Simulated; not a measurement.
## TeMoS monolayer, Janus: optical mode 3 A1 to A' against strain, fitted and tested on a withheld row

System: TeMoS monolayer, Janus, 1 Mo, 1 S and 1 Te in the cell. From the study “TeMoS monolayer, Janus: modes against uniaxial strain along a, the zigzag direction, with the width clamped”.

Method: DFT PBEsol, scalar-relativistic, plane waves, PAW; PAW set soft_1. Settings shared by all rows: cutoff 420 eV, 9×9×1 k-mesh. The width is clamped, so the contraction across the strain that a free sheet shows is left out. These are harmonic frequencies at zero temperature: anharmonic shifts, linewidths and thermal expansion are left out. Spin-orbit coupling is left out, which can matter for the heavy elements here. The starting cell was built on a prototype and not taken from a measurement. The PAW files were made for PBE; the program adapts parts of them to the functional of the run, but their partial waves stay those of PBE, an approximation that was not tested in this session. Only the zone centre was solved, so an instability at another wavevector cannot show here.

Optical modes are counted from below at rest and tracked from member to member by their patterns, and modes that stay within 0.3 cm⁻¹ of each other stand once; the cell is clamped and the atoms are relaxed.

Computed values, one withheld:

```
strain (%)  optical mode 3 A1 to A' (cm⁻¹)
        -3                          231.51
        -2                          231.67
        -1                          231.77
         0                          231.85
         1                          231.89
         2                          231.90
         3                               ?
         4                          231.85
         5                          231.78
```

Choose a law, fit it, and give the withheld optical mode 3 A1 to A' (strain = 3 %).

**Law.** A mode that keeps its pattern shifts smoothly with strain, linearly at first; a cubic holds the slope and its change. In symbols, ω = c0 + c1 x + c2 x² + c3 x³, x in %, with optical mode 3 A1 to A' in cm⁻¹.

**Fit.** Least squares on 8 rows gives c0 = 231.849, c1 = 0.057943, c2 = -0.016608 and c3 = 4.7151e-4.

```
strain (%)  computed      fit  computed − fit
        -3    231.51  231.513          -0.003
        -2    231.67  231.663           0.007
        -1    231.77  231.774          -0.004
         0    231.85  231.849           0.001
         1    231.89  231.891          -0.001
         2    231.90  231.902          -0.002
         4    231.85  231.845           0.005
         5    231.78  231.782          -0.002
```

At zero strain the mode shifts by 0.0579 cm⁻¹, or 0.025 %, for each percent of strain.

**Prediction.** At strain = 3 % the law predicts 231.886 cm⁻¹. The computed value is 231.89 cm⁻¹, within one unit of its last digit of the prediction. The row lies between fitted rows, so this is an interpolation. The miss is of the size of the rounding of the printed values.

Measured cost of this study's runs, whether or not they are used above (PBEsol, TeMoS, 3 atoms, k-mesh 9×9×1, cutoff 420 eV), all on 4 threads of Intel Xeon 6975P-C (Granite Rapids), shared host:

| run | runs | wall time |
| --- | --- | --- |
| cell relaxation | 3 | 4.1 to 9.1 s each |
| DFPT phonons | 9 | 19 to 28 s each |
| relaxation of atoms | 8 | 11 to 15 s each |

[Logs are printed without paths, hosts, clocks, repeated set-up lines and the standing remarks that a program may print on its own settings, such as how far it seeks lower states.]

[Hosts, paths, dates, database ids (printed as entryN), source tags and the programs' standing remarks are cut or masked in the printed files.]
